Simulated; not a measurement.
Two G0W0 runs on InS/InS (GaSe type multilayer).

The cell holds 8 atoms: 4 In and 4 S. Its edges and angles: a = 3.879 Å, b = 3.879 Å, c = 49.800 Å, α = 90.0°, β = 90.0°, γ = 120.0°. Regions: layer 1 (InS), 4 atoms (2 In and 2 S); layer 2 (InS), 4 atoms (2 In and 2 S). Vacuum lies along c.

```xyz
8
Lattice="3.8786 0.0000 0.0000 -1.9393 3.3589 0.0000 0.0000 0.0000 49.8000" Properties=species:S:1:pos:R:3
In    0.0000    2.2393   22.2474
In    0.0000    2.2393   19.4494
S     1.9393    1.1196   23.4310
S     1.9393    1.1196   18.2584
In    1.9393    1.1196   30.3506
In    1.9393    1.1196   27.5526
S     0.0000    2.2393   31.5416
S     0.0000    2.2393   26.3690
```

The structure was relaxed with PBE-D3(BJ). The runs that relaxed it are not among those shown.

The first (start PBE, 6×6×1 mesh, 520 empty bands, screening to 50 eV, PAW set soft_1 files; 8 threads of Arm Neoverse V2, shared host) gave, on its mesh: starting gap 1.42 eV, G0W0 gap 2.38 eV, mean of 1 + 4πα/V (set by the cell height) 2.36, 3.1 min.

Q: The second changes empty bands from 520 to 218 and screening cutoff (eV) from 50.0 to 28. What does it give?

It gave: starting gap 1.42 eV, G0W0 gap 2.39 eV, mean of 1 + 4πα/V (set by the cell height) 2.36, 58 s. The G0W0 gap moves by +0.01 eV, +0.00 eV from the start and +0.01 eV from the correction. Σc changes by +0.23 eV at the valence top and +0.24 eV at the conduction bottom, and Σx − Vxc between them by +0.00 eV.

Limits: not at the basis limit; coarse mesh for a sheet; no spin-orbit coupling.

[Paths, hosts, dates, memory and timing lines, banners, echoed tables and standing remarks are left out of the program output.]

[Logs are printed without paths, hosts, clocks, repeated set-up lines and the standing remarks that a program may print on its own settings, such as how far it seeks lower states.]

[Runs of the session that timed out or met a known fault of the program may be left out.]

[Cells called generated may have been cut or substituted from an entry of the Crystallography Open Database or the Materials Project.]

[Hosts, paths, dates, database ids (printed as entryN), source tags and the programs' standing remarks are cut or masked in the printed files.]
